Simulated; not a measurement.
Generalised stacking fault on (111) (glide set) of a Ge-Si solid solution (72 atoms): geometry optimisation. The cell holds 72 atoms: 51 Ge and 21 Si. Cell: a = 6.849 Å, b = 11.862 Å, c = 20.553 Å, α = 90.0°, β = 72.2°, γ = 90.0°. It derives from Ge and Si. diamond-structure Ge (a = 5.5919 A), cell with z along [111], 1 x 3 x 2 periods; the third cell vector is tilted by 0.917 of 1/2[11-2] and lengthened by 0.2 A, so the cell holds one fault (glide set); displaced by a Gaussian of 0.01 A; 21 of 72 Ge sites given to Si at random (lattice constant by Vegard's rule between Ge and Si); then relaxed. The structure's axis is c. The calculation used Kohn-Sham DFT, PBE, PAW (set soft_2), plane waves, with cutoff 420 eV, 2×1×1 k-mesh, Gaussian occupations, smearing width 0.025 eV, threads 4, repeats 1×1×1 in one of its runs. The energy change in the relaxation is -160.6 meV/atom. The r.m.s. displacement is 0.194 Å, the largest displacement is 0.351 Å and the free energy per atom is -3227.6271 eV/atom. The density is 4.485 g/cm³, the pressure is 2.041 GPa and the r.m.s. force component is 0.00407 eV/Å. The spacing of highest filled and lowest empty level is 0.1874 eV and the wall time of the 3 DFT runs is 3.5 min. It took 3 runs, 3.5 min in all on 4 threads of Intel Xeon 6975P-C (Granite Rapids), shared host (the runs of this entry). Relaxation lowers the energy by 161 meV/atom and moves atoms by 0.19 Å r.m.s.; the r.m.s. force component goes from 1.9 to 0.0041 eV/Å, the pressure goes from 4.7 to 2.0 GPa. By the final cutoffs 0 of 140 bonded pairs parted and 4 joined. Afterwards all atoms of each element have one and the same coordination, so bonds have reconnected across the defect, which no longer shows in the counts. Layers on the two sides of the fault moved in opposite directions along the plane, so much of the imposed slip has spread into a shear of the crystal. First to last step the energy falls by 11.561 eV; the largest move, 0.35 Å, is that of Si68, with 1 other atom within 2 % of it. The host structure and its lattice constant were typed by rule, without a check against the phase diagram.

[Hosts, paths, dates, database ids (printed as entryN), source tags and the programs' standing remarks are cut or masked in the printed files.]
